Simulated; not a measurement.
# Residual resistivity of an alloy: Cu(111) with 4 layers of random Cu-Au, 2x2

Aim: the residual resistivity of a random alloy, from Cu(111) with 4 layers of random Cu-Au, 2x2 and longer regions.

Program: an electronic-structure code. Level of theory: plane-wave DFT, PBE, PAW files; ballistic transport by layer matching (Landauer), zero bias; PAW set soft_1. Results are calculated unless marked as measured.

### 1. Starting point

The cell holds 40 atoms: 32 Cu and 8 Au. Its edges and angles: a = 5.112 Å, b = 5.112 Å, c = 20.923 Å, α = 93.5°, β = 86.5°, γ = 120.0°. It derives from Cu. Regions: lead, 24 atoms (24 Cu); scattering region, 16 atoms (8 Au and 8 Cu). The structure is stacked along c, and the current runs across the ab planes.

### 2. With 4 alloy layers

In 4 layers a share of 0.5 of the sites is given to Au at random. The layers about the cell's end stay perfect and serve as the lead. Disorder leaves little or no symmetry, which makes such runs dear. Energies from -0.05 to 0.05 eV in steps of 0.05 eV are too few for the program's thermal sum, so it prints no conductance; for a metal the transmission near the Fermi level serves, at a fraction of the cost.

input.yaml

```yaml
crystal:
  lattice:
    - [5.1123254594, 0.0, 0.0]
    - [-2.5561627297, 4.4274037203, 0.0]
    - [1.2780813649, -0.73790062, 20.8709812911]
  atoms:
    - { symbol: Cu, position: [0.9916666667, 0.0083333333, 0.05] }
    - { symbol: Cu, position: [0.9916666667, 0.5083333333, 0.05] }
    - { symbol: Cu, position: [0.4916666667, 0.0083333333, 0.05] }
    - { symbol: Cu, position: [0.4916666667, 0.5083333333, 0.05] }
    - { symbol: Cu, position: [0.1416666667, 0.3583333333, 0.15] }
    - { symbol: Cu, position: [0.1416666667, 0.8583333333, 0.15] }
    - { symbol: Cu, position: [0.6416666667, 0.3583333333, 0.15] }
    - { symbol: Cu, position: [0.6416666667, 0.8583333333, 0.15] }
    - { symbol: Cu, position: [0.2916666667, 0.2083333333, 0.25] }
    - { symbol: Cu, position: [0.2916666667, 0.7083333333, 0.25] }
    - { symbol: Cu, position: [0.7916666667, 0.2083333333, 0.25] }
    - { symbol: Cu, position: [0.7916666667, 0.7083333333, 0.25] }
    - { symbol: Au, position: [0.9416666667, 0.0583333333, 0.35] }
    - { symbol: Au, position: [0.9416666667, 0.5583333333, 0.35] }
    - { symbol: Au, position: [0.4416666667, 0.0583333333, 0.35] }
    - { symbol: Cu, position: [0.4416666667, 0.5583333333, 0.35] }
    - { symbol: Cu, position: [0.0916666667, 0.4083333333, 0.45] }
    - { symbol: Cu, position: [0.0916666667, 0.9083333333, 0.45] }
    - { symbol: Au, position: [0.5916666667, 0.4083333333, 0.45] }
    - { symbol: Au, position: [0.5916666667, 0.9083333333, 0.45] }
    - { symbol: Cu, position: [0.2416666667, 0.2583333333, 0.55] }
    - { symbol: Cu, position: [0.2416666667, 0.7583333333, 0.55] }
    - { symbol: Au, position: [0.7416666667, 0.2583333333, 0.55] }
    - { symbol: Cu, position: [0.7416666667, 0.7583333333, 0.55] }
    - { symbol: Au, position: [0.8916666667, 0.1083333333, 0.65] }
    - { symbol: Cu, position: [0.8916666667, 0.6083333333, 0.65] }
    - { symbol: Cu, position: [0.3916666667, 0.1083333333, 0.65] }
    - { symbol: Au, position: [0.3916666667, 0.6083333333, 0.65] }
    - { symbol: Cu, position: [0.0416666667, 0.4583333333, 0.75] }
    - { symbol: Cu, position: [0.0416666667, 0.9583333333, 0.75] }
    - { symbol: Cu, position: [0.5416666667, 0.4583333333, 0.75] }
    - { symbol: Cu, position: [0.5416666667, 0.9583333333, 0.75] }
    - { symbol: Cu, position: [0.1916666667, 0.3083333333, 0.85] }
    - { symbol: Cu, position: [0.1916666667, 0.8083333333, 0.85] }
    - { symbol: Cu, position: [0.6916666667, 0.3083333333, 0.85] }
    - { symbol: Cu, position: [0.6916666667, 0.8083333333, 0.85] }
    - { symbol: Cu, position: [0.8416666667, 0.1583333333, 0.95] }
    - { symbol: Cu, position: [0.8416666667, 0.6583333333, 0.95] }
    - { symbol: Cu, position: [0.3416666667, 0.1583333333, 0.95] }
    - { symbol: Cu, position: [0.3416666667, 0.6583333333, 0.95] }
kpoints:
  mp_grid: { grid: [5, 5, 1] }
hamiltonian:
  xc: pbe
  pseudopotentials: { kind: paw, paw: { folder: soft_1 } }
scf:
  occupations: { method: fermi_dirac, width: 0.1 }
output:
  transmission:
    leads: [[0, 4]]
    kmesh: [10, 10]
    e_range: [-0.05, 0.05]
    de: 0.05
  write_potential: true
  write_density: true
  volumetric_format: npy
```

On the command line:

```console
> dft run input.yaml --threads 4 --pin off --max-ram 15360MiB --backend cpu --events-out ev --progress --plain --runs-dir out
```

Numbers of over 12 decimals in the logs are rounded to 6 here.

The log of the run:

```text
Engine: dft, aarch64-unknown-linux-gnu
Pseudopotentials: kind: paw
Pseudopotential: Cu, paw, valence charge 19, recommended cutoff 420 eV (normal), soft_1/Cu.paw
Pseudopotential: Au, paw, valence charge 19, recommended cutoff 420 eV (normal), soft_1/Au.paw
Functional definition: PBE
  parameter kappa = 0.804
  parameter beta = 0.066725
  exchange = pbe_x(kappa = kappa, mu = beta*pi^2/3)
  correlation = pbe_c(beta = beta)
Crystal: 40 atoms, lattice volume = 472.401 Å³
Basis set: ecut = 420 eV, 9295 PW (Γ)
Bands: 456, of which v1, the nominal top of the filled ones, is band 380 counted from 1 (379 counted from 0)
Symmetry: 1 space group operations
Space group: P1 (ITA 1), of the structure as read, at distance tolerance 7.8e-5 Å
k-points: 13 of 25 (time reversal used)
Non-local potential: Cu, projectors of the file, l = 0: 3, l = 1: 2, l = 2: 3, l = 3: 1
Non-local potential: Au, projectors of the file, l = 0: 3, l = 1: 2, l = 2: 2, l = 3: 1
PAW form: soft (Blöchl's): semilocal exchange-correlation on the pseudo side does not see the compensation charge
PAW one-centre angular grid: Cu, 590 points (default); XC on 64 Gauss nodes
PAW one-centre angular grid: Au, 590 points (default); XC on 64 Gauss nodes
Initial density: superposition of atomic densities (chi_scale 0.1, normalization cell, long waves of neutral atoms (reshape's long-wave potential 18.10 eV rms, cloud 2.68 Å wide))
Initial wavefunctions: pseudopotential atomic-orbital guess
Functional: x = pbe(κ = 0.804, μ = 0.219515), c = pbe(β = 0.066725)
SCF iter   1: F=—  HF=-317287.104110 eV  |F-HF|=—  |Δ(HF+E_count)|=         —  Δρ=2.36e-1  dr2=2.37e3  ethr=3.10e-3  ⟨swp⟩=4.2  Hψ=17562  notcnv=0  defer=140
preconditioner: auto → Kerker (q_TF=auto, 2.953 Å⁻¹)  [metal: Δε(μ)=0.009 eV  Ē_g=10.632 eV  σ=0.100 eV  W_gap=0.02  n_scr=218 (ndim 8)  ℏωp=35.8 eV  f_vac=0.000  D(μ)=18.94/eV (n_scr^D=152)]
SCF iter   2: F=—  HF=-317237.664314 eV  |F-HF|=—  |Δ(HF+E_count)|=    4.94e1  Δρ=1.24e-1  dr2=8.60e2  ethr=3.10e-3  ⟨swp⟩=2.0  Hψ=10341  notcnv=0  defer=644
SCF iter   3: F=—  HF=-317213.801575 eV  |F-HF|=—  |Δ(HF+E_count)|=    2.39e1  Δρ=4.44e-2  dr2=1.18e2  ethr=3.10e-3  ⟨swp⟩=2.1  Hψ=9925  notcnv=0  defer=704
SCF iter   4: F=—  HF=-317210.122220 eV  |F-HF|=—  |Δ(HF+E_count)|=    3.68e0  Δρ=3.18e-2  dr2=7.99e1  ethr=3.10e-3  ⟨swp⟩=2.2  Hψ=9062  notcnv=0  defer=725
SCF iter   5: F=—  HF=-317208.117192 eV  |F-HF|=—  |Δ(HF+E_count)|=    2.01e0  Δρ=1.18e-2  dr2=1.96e1  ethr=3.10e-3  ⟨swp⟩=2.8  Hψ=5959  notcnv=0  defer=725
SCF iter   6: F=—  HF=-317207.542062 eV  |F-HF|=—  |Δ(HF+E_count)|=   5.75e-1  Δρ=1.38e-2  dr2=7.07e0  ethr=2.58e-3  ⟨swp⟩=2.0  Hψ=7019  notcnv=0  defer=725
SCF iter   7: F=—  HF=-317207.408405 eV  |F-HF|=—  |Δ(HF+E_count)|=   1.34e-1  Δρ=4.35e-3  dr2=1.48e0  ethr=9.31e-4  ⟨swp⟩=2.2  Hψ=5395  notcnv=0  defer=725
SCF iter   8: F=—  HF=-317207.382308 eV  |F-HF|=—  |Δ(HF+E_count)|=   2.61e-2  Δρ=2.73e-3  dr2=5.96e-1  ethr=1.95e-4  ⟨swp⟩=1.2  Hψ=5327  notcnv=0  defer=723
SCF iter   9: F=—  HF=-317207.368082 eV  |F-HF|=—  |Δ(HF+E_count)|=   1.42e-2  Δρ=8.09e-4  dr2=8.69e-2  ethr=7.85e-5  ⟨swp⟩=1.2  Hψ=6713  notcnv=0  defer=722
SCF iter  10: F=—  HF=-317207.367127 eV  |F-HF|=—  |Δ(HF+E_count)|=   9.56e-4  Δρ=6.78e-4  dr2=1.10e-2  ethr=1.14e-5  ⟨swp⟩=1.0  Hψ=5206  notcnv=0  defer=722
SCF iter  11: F=—  HF=-317207.366736 eV  |F-HF|=—  |Δ(HF+E_count)|=   3.91e-4  Δρ=6.30e-4  dr2=5.69e-3  ethr=1.44e-6  ⟨swp⟩=2.0  Hψ=7777  notcnv=0  defer=722
SCF iter  12: F=—  HF=-317207.366409 eV  |F-HF|=—  |Δ(HF+E_count)|=   3.27e-4  Δρ=1.07e-4  dr2=7.44e-4  ethr=7.49e-7  ⟨swp⟩=2.0  Hψ=5979  notcnv=0  defer=722
SCF iter  13: F=—  HF=-317207.366408 eV  |F-HF|=—  |Δ(HF+E_count)|=   3.02e-7  Δρ=6.80e-5  dr2=2.26e-4  ethr=9.79e-8  ⟨swp⟩=1.0  Hψ=5206  notcnv=0  defer=722
SCF iter  14: F=—  HF=-317207.366389 eV  |F-HF|=—  |Δ(HF+E_count)|=   1.97e-5  Δρ=7.08e-5  dr2=5.35e-5  ethr=2.97e-8  ⟨swp⟩=1.0  Hψ=5206  notcnv=0  defer=722
SCF iter  15: F=—  HF=-317207.366302 eV  |F-HF|=—  |Δ(HF+E_count)|=   8.64e-5  Δρ=2.19e-5  dr2=1.03e-5  ethr=7.04e-9  ⟨swp⟩=2.0  Hψ=7384  notcnv=0  defer=722
SCF iter  16: F=—  HF=-317207.366302 eV  |F-HF|=—  |Δ(HF+E_count)|=   1.80e-7  Δρ=1.20e-5  dr2=1.97e-6  ethr=1.35e-9  ⟨swp⟩=1.7  Hψ=5252  notcnv=0  defer=722
SCF iter  17: F=—  HF=-317207.366302 eV  |F-HF|=—  |Δ(HF+E_count)|=   1.03e-8  Δρ=1.01e-5  dr2=3.84e-7  ethr=2.60e-10  ⟨swp⟩=2.0  Hψ=10123  notcnv=0  defer=722
SCF iter  18: F=—  HF=-317207.366302 eV  |F-HF|=—  |Δ(HF+E_count)|=   1.01e-7  Δρ=2.96e-6  dr2=1.13e-7  ethr=1.32e-11  ⟨swp⟩=10.2  Hψ=25014  notcnv=0
SCF iter  19: F=-317207.366302 eV  HF=-317207.366302 eV  |F-HF|=1.30e-8  |Δ(HF+E_count)|=   2.97e-9  Δρ=8.87e-7  dr2=1.35e-8  ethr=1.32e-11  ⟨swp⟩=2.0  Hψ=10919  notcnv=0
SCF 1 converged in 19 iterations: F = -317207.366302 eV  dr2 = 1.35e-8
  greatest PAW one-centre occupation: 1.000 electrons in one spin orbital (limit 2), on the Au atom at site 27 (counted from 0), in its partial waves of l = 0
transmission: 162 of 1560 steps passed
transmission: 315 of 1560 steps passed
[...]
transmission: 1560 of 1560 steps passed
SCF converged after 19 iterations
Free energy (F): -317207.366302 eV
Harris-Foulkes:  -317207.366302 eV  (|F-HF|=1.30e-8)
Internal energy: -317206.893869 eV  (E = F + TS)
E sigma→0 (E₀):  -317207.130086 eV
Entropy (-TS):   -0.472433 eV (-11.811 meV/atom)
Fermi energy:    19.663919 eV
--- Per-component energies (eV) ---
  E_band       = -11840.180177
  E_kinetic    = 13077.877827
  E_local      = -153294.993189  (includes V_loc(G=0)·N_el)
  E_nonlocal   = 29280.329153
  E_hartree    = 65500.562419
  E_xc         = -3968.013673
  E_vxc        = -4994.766769  (∫ρ·V_xc dr)
  E_paw        = -135943.095578  (= ΣΔE_a)
  E_vpaw       = -26909.793471  (= ΣTr[D̂ρ^β])
  E_aug_tail   = 0.046054  (compensation charges beyond the density's cutoff)
  E_ewald      = -131859.606884
  E_smearing   = -0.472433  (= −TS)
  E_closure    = -0.000000  (closes the sum)
  Σ components = -317207.366302   (vs F -317207.366302, Δ=0.00e0)
--- Band table (eV; the first three rows and the last of 13) ---
  k-point 0: bands = [... 376 lower, 19.4941, 19.8981, 19.9103, 20.0814, 20.0905, 20.2819, 20.4588, 20.4777, ... 72 higher]
  k-point 1: bands = [... 376 lower, 19.1161, 19.2510, 19.3995, 19.5929, 19.6615, 19.7212, 19.7559, 19.8900, ... 72 higher]
  k-point 2: bands = [... 376 lower, 19.4232, 19.4875, 19.5382, 19.5791, 19.6435, 19.7563, 19.9230, 20.0694, ... 72 higher]
  k-point 12: bands = [... 376 lower, 18.5591, 19.2801, 19.3089, 19.5885, 19.7155, 19.8747, 20.2227, 20.9906, ... 72 higher]
--- Transmission ---
  basis      : 199 plane waves across, 30 finite elements along
  points     : 52, standing for a mesh of 10 x 10
  energies   : 3 from -0.050000 to 0.050000 eV about the Fermi level, 0.050000 eV apart; the leads are filled to 0.000000 eV, and channels, transmission and decay are at 0.000000 eV
  crystal 0  : Cu4, at the sites [0, 4], period 2.0871 Å, over 12.52 Å; its Hamiltonian steps by up to 6.8 meV
    offset         : up to 0.0000 Å between an atom of the period and one for which it stands
    channels       : 3.210000e0 a spin
    conductance    : none, the energies end too early or step too widely for 300 K: set another output.transmission.e_range or a lower de, or, where they end at an eighth of basis.ecutwfc, a higher one
  junction   : crystal 0 to crystal 0, 0.70 to 19.48 Å
    transmission   : 2.854433e0 a spin
    conductance    : none, the energies end too early or step too widely for 300 K: set another output.transmission.e_range or a lower de, or, where they end at an eighth of basis.ecutwfc, a higher one
```

Elapsed: 12 min, on 4 threads of Arm Neoverse V1, shared host; peak memory 4.9 GiB.

Numbers from this step:

| Item | Value |
| --- | --- |
| free energy | -317207.3663 eV |
| energy at zero smearing | -317207.1301 eV |
| Fermi energy | 19.66 eV |
| cell area | 22.63 Å² |
| transmission per spin nearest the Fermi level | 2.854 |
| open channels per spin nearest the Fermi level | 3.21 |
| step of the lead's potential | 6.8 meV |

Per spin. Table of transmission, zone mean by energy, zero at the Fermi level:

```
energy (eV)  transmission, zone mean
    -0.0500                     2.85
     0.0000                     2.85
     0.0500                     2.85
```

Per spin. The open channels, zone mean, lead stays at 3.21 for energy from -0.05 to 0.05 eV.

Transmission over k1 and k2. At 0.0000 eV from the Fermi level.

Ten even steps from '0' (2.10) to '9' (3.38):
```
5266636555
5586676655
5669496655
5564554665
3489545984
5566455465
5556694966
5556676685
5555636662
0556636655
```
Columns: k1 (b1) from -0.5 to 0.4; rows upwards: k2 (b2) from -0.5 to 0.4.

Open channels over k1 and k2. At 0.0000 eV from the Fermi level.

Values, 10 rows by 10 columns:
```
3.00 4.00 3.00 3.00 3.00 4.00 3.00 3.00 3.00 3.00
3.00 3.00 4.00 3.00 3.00 4.00 3.00 3.00 3.00 3.00
3.00 3.00 3.00 4.00 3.00 4.00 3.00 3.00 3.00 3.00
3.00 3.00 3.00 3.00 3.00 3.00 3.00 3.00 3.00 3.00
4.00 4.00 4.00 4.00 3.00 3.00 3.00 4.00 4.00 4.00
3.00 3.00 3.00 3.00 3.00 3.00 3.00 3.00 3.00 3.00
3.00 3.00 3.00 3.00 3.00 4.00 3.00 4.00 3.00 3.00
3.00 3.00 3.00 3.00 3.00 4.00 3.00 3.00 4.00 3.00
3.00 3.00 3.00 3.00 3.00 4.00 3.00 3.00 3.00 4.00
4.00 3.00 3.00 3.00 3.00 4.00 3.00 3.00 3.00 3.00
```
Columns: k1 (b1) from -0.5 to 0.4; rows upwards: k2 (b2) from -0.5 to 0.4.

Over the solved energies the transmission per spin lies between 2.85 and 2.85, out of 3.21 channels of the lead on average (up to 3.21).

### 3. With 8 alloy layers

In 8 layers a share of 0.5 of the sites is given to Au at random. A fresh draw is used; the growth of the resistance with length is what counts.

System of this step: Cu(111) with 8 layers of random Cu-Au, 2x2. The cell holds 56 atoms: 40 Cu and 16 Au. Cell: a = 5.112 Å, b = 5.112 Å, c = 29.257 Å, α = 87.5°, β = 92.5°, γ = 120.0°. It derives from Cu. Regions: lead, 24 atoms (24 Cu); scattering region, 32 atoms (16 Cu and 16 Au). The structure is stacked along c, and the current runs across the ab planes.

input.yaml

```yaml
crystal:
  lattice:
    - [5.1123254594, 0.0, 0.0]
    - [-2.5561627297, 4.4274037203, 0.0]
    - [-1.2780813649, 0.73790062, 29.2193738075]
  atoms:
    - { symbol: Cu, position: [0.005952381, 0.994047619, 0.0357142857] }
    - { symbol: Cu, position: [0.005952381, 0.494047619, 0.0357142857] }
    - { symbol: Cu, position: [0.505952381, 0.994047619, 0.0357142857] }
    - { symbol: Cu, position: [0.505952381, 0.494047619, 0.0357142857] }
    - { symbol: Cu, position: [0.1845238095, 0.3154761905, 0.1071428571] }
    - { symbol: Cu, position: [0.1845238095, 0.8154761905, 0.1071428571] }
    - { symbol: Cu, position: [0.6845238095, 0.3154761905, 0.1071428571] }
    - { symbol: Cu, position: [0.6845238095, 0.8154761905, 0.1071428571] }
    - { symbol: Cu, position: [0.3630952381, 0.1369047619, 0.1785714286] }
    - { symbol: Cu, position: [0.3630952381, 0.6369047619, 0.1785714286] }
    - { symbol: Cu, position: [0.8630952381, 0.1369047619, 0.1785714286] }
    - { symbol: Cu, position: [0.8630952381, 0.6369047619, 0.1785714286] }
    - { symbol: Cu, position: [0.0416666667, 0.9583333333, 0.25] }
    - { symbol: Au, position: [0.0416666667, 0.4583333333, 0.25] }
    - { symbol: Cu, position: [0.5416666667, 0.9583333333, 0.25] }
    - { symbol: Cu, position: [0.5416666667, 0.4583333333, 0.25] }
    - { symbol: Au, position: [0.2202380952, 0.2797619048, 0.3214285714] }
    - { symbol: Cu, position: [0.2202380952, 0.7797619048, 0.3214285714] }
    - { symbol: Cu, position: [0.7202380952, 0.2797619048, 0.3214285714] }
    - { symbol: Au, position: [0.7202380952, 0.7797619048, 0.3214285714] }
    - { symbol: Cu, position: [0.3988095238, 0.1011904762, 0.3928571429] }
    - { symbol: Cu, position: [0.3988095238, 0.6011904762, 0.3928571429] }
    - { symbol: Cu, position: [0.8988095238, 0.1011904762, 0.3928571429] }
    - { symbol: Cu, position: [0.8988095238, 0.6011904762, 0.3928571429] }
    - { symbol: Cu, position: [0.0773809524, 0.9226190476, 0.4642857143] }
    - { symbol: Cu, position: [0.0773809524, 0.4226190476, 0.4642857143] }
    - { symbol: Au, position: [0.5773809524, 0.9226190476, 0.4642857143] }
    - { symbol: Cu, position: [0.5773809524, 0.4226190476, 0.4642857143] }
    - { symbol: Au, position: [0.255952381, 0.244047619, 0.5357142857] }
    - { symbol: Au, position: [0.255952381, 0.744047619, 0.5357142857] }
    - { symbol: Cu, position: [0.755952381, 0.244047619, 0.5357142857] }
    - { symbol: Cu, position: [0.755952381, 0.744047619, 0.5357142857] }
    - { symbol: Cu, position: [0.4345238095, 0.0654761905, 0.6071428571] }
    - { symbol: Au, position: [0.4345238095, 0.5654761905, 0.6071428571] }
    - { symbol: Au, position: [0.9345238095, 0.0654761905, 0.6071428571] }
    - { symbol: Au, position: [0.9345238095, 0.5654761905, 0.6071428571] }
    - { symbol: Au, position: [0.1130952381, 0.8869047619, 0.6785714286] }
    - { symbol: Au, position: [0.1130952381, 0.3869047619, 0.6785714286] }
    - { symbol: Au, position: [0.6130952381, 0.8869047619, 0.6785714286] }
    - { symbol: Au, position: [0.6130952381, 0.3869047619, 0.6785714286] }
    - { symbol: Cu, position: [0.2916666667, 0.2083333333, 0.75] }
    - { symbol: Au, position: [0.2916666667, 0.7083333333, 0.75] }
    - { symbol: Au, position: [0.7916666667, 0.2083333333, 0.75] }
    - { symbol: Au, position: [0.7916666667, 0.7083333333, 0.75] }
    - { symbol: Cu, position: [0.4702380952, 0.0297619048, 0.8214285714] }
    - { symbol: Cu, position: [0.4702380952, 0.5297619048, 0.8214285714] }
    - { symbol: Cu, position: [0.9702380952, 0.0297619048, 0.8214285714] }
    - { symbol: Cu, position: [0.9702380952, 0.5297619048, 0.8214285714] }
    - { symbol: Cu, position: [0.1488095238, 0.8511904762, 0.8928571429] }
    - { symbol: Cu, position: [0.1488095238, 0.3511904762, 0.8928571429] }
    - { symbol: Cu, position: [0.6488095238, 0.8511904762, 0.8928571429] }
    - { symbol: Cu, position: [0.6488095238, 0.3511904762, 0.8928571429] }
    - { symbol: Cu, position: [0.3273809524, 0.1726190476, 0.9642857143] }
    - { symbol: Cu, position: [0.3273809524, 0.6726190476, 0.9642857143] }
    - { symbol: Cu, position: [0.8273809524, 0.1726190476, 0.9642857143] }
    - { symbol: Cu, position: [0.8273809524, 0.6726190476, 0.9642857143] }
kpoints:
  mp_grid: { grid: [5, 5, 1] }
hamiltonian:
  xc: pbe
  pseudopotentials: { kind: paw, paw: { folder: soft_1 } }
scf:
  occupations: { method: fermi_dirac, width: 0.1 }
output:
  transmission:
    leads: [[0, 4]]
    kmesh: [10, 10]
    e_range: [-0.05, 0.05]
    de: 0.05
  write_potential: true
  write_density: true
  volumetric_format: npy
```

The log of the run:

```text
[...]
Crystal: 56 atoms, lattice volume = 661.361 Å³
Basis set: ecut = 420 eV, 12983 PW (Γ)
Bands: 639, of which v1, the nominal top of the filled ones, is band 532 counted from 1 (531 counted from 0)
Symmetry: 1 space group operations
[...]
k-points: 13 of 25 (time reversal used)
[...]
SCF iter   1: F=—  HF=-475529.774301 eV  |F-HF|=—  |Δ(HF+E_count)|=         —  Δρ=2.34e-1  dr2=5.79e3  ethr=3.10e-3  ⟨swp⟩=4.1  Hψ=24654  notcnv=0  defer=238
[...]
SCF iter  20: F=-475404.139672 eV  HF=-475404.139672 eV  |F-HF|=6.68e-8  |Δ(HF+E_count)|=   8.38e-9  Δρ=1.33e-6  dr2=6.37e-8  ethr=9.40e-12  ⟨swp⟩=9.7  Hψ=33450  notcnv=0
SCF 1 converged in 20 iterations: F = -475404.139672 eV  dr2 = 6.37e-8
[...]
transmission: 231 of 2288 steps passed
transmission: 459 of 2288 steps passed
[...]
transmission: 2288 of 2288 steps passed
SCF converged after 20 iterations
Free energy (F): -475404.139672 eV
[...]
Internal energy: -475403.519440 eV  (E = F + TS)
E sigma→0 (E₀):  -475403.829556 eV
Entropy (-TS):   -0.620232 eV (-11.076 meV/atom)
Fermi energy:    21.127702 eV
[...]
--- Band table (eV; the first three rows and the last of 13) ---
  k-point 0: bands = [... 528 lower, 21.0639, 21.3340, 21.4222, 21.5704, 21.6013, 21.6041, 21.6471, 21.7117, ... 103 higher]
  k-point 1: bands = [... 528 lower, 20.6954, 20.8403, 20.8952, 20.9925, 21.0803, 21.1117, 21.2271, 21.3164, ... 103 higher]
  k-point 2: bands = [... 528 lower, 20.9071, 20.9882, 21.0389, 21.1036, 21.1461, 21.3071, 21.3290, 21.3909, ... 103 higher]
  k-point 12: bands = [... 528 lower, 20.2957, 20.4174, 20.6482, 21.1708, 21.3478, 21.5151, 21.6637, 21.7398, ... 103 higher]
--- Transmission ---
  basis      : 199 plane waves across, 44 finite elements along
  points     : 52, standing for a mesh of 10 x 10
[...]
channels       : 3.210000e0 a spin
[...]
junction   : crystal 0 to crystal 0, 0.70 to 27.83 Å
    transmission   : 2.757981e0 a spin
[...]
```

Elapsed: 23 min, on 4 threads; peak memory 8.4 GiB.

Numbers from this step:

```yaml
free_energy: -475404.1397 eV
energy_at_zero_smearing: -475403.8296 eV
fermi_energy: 21.13 eV
transmission_per_spin_nearest_the_fermi_level: 2.758
step_of_the_lead_s_potential: 17.7 meV
```

Per spin. The transmission, zone mean stays at 2.76 for energy from -0.05 to 0.05 eV.

Over the solved energies the transmission per spin lies between 2.75 and 2.76, out of 3.21 channels of the lead on average (up to 3.21).

(Continued in part 2 of 2.)

[Logs are printed without paths, hosts, clocks, repeated set-up lines and the standing remarks that a program may print on its own settings, such as how far it seeks lower states.]

[Hosts, paths, dates, database ids (printed as entryN), source tags and the programs' standing remarks are cut or masked in the printed files.]
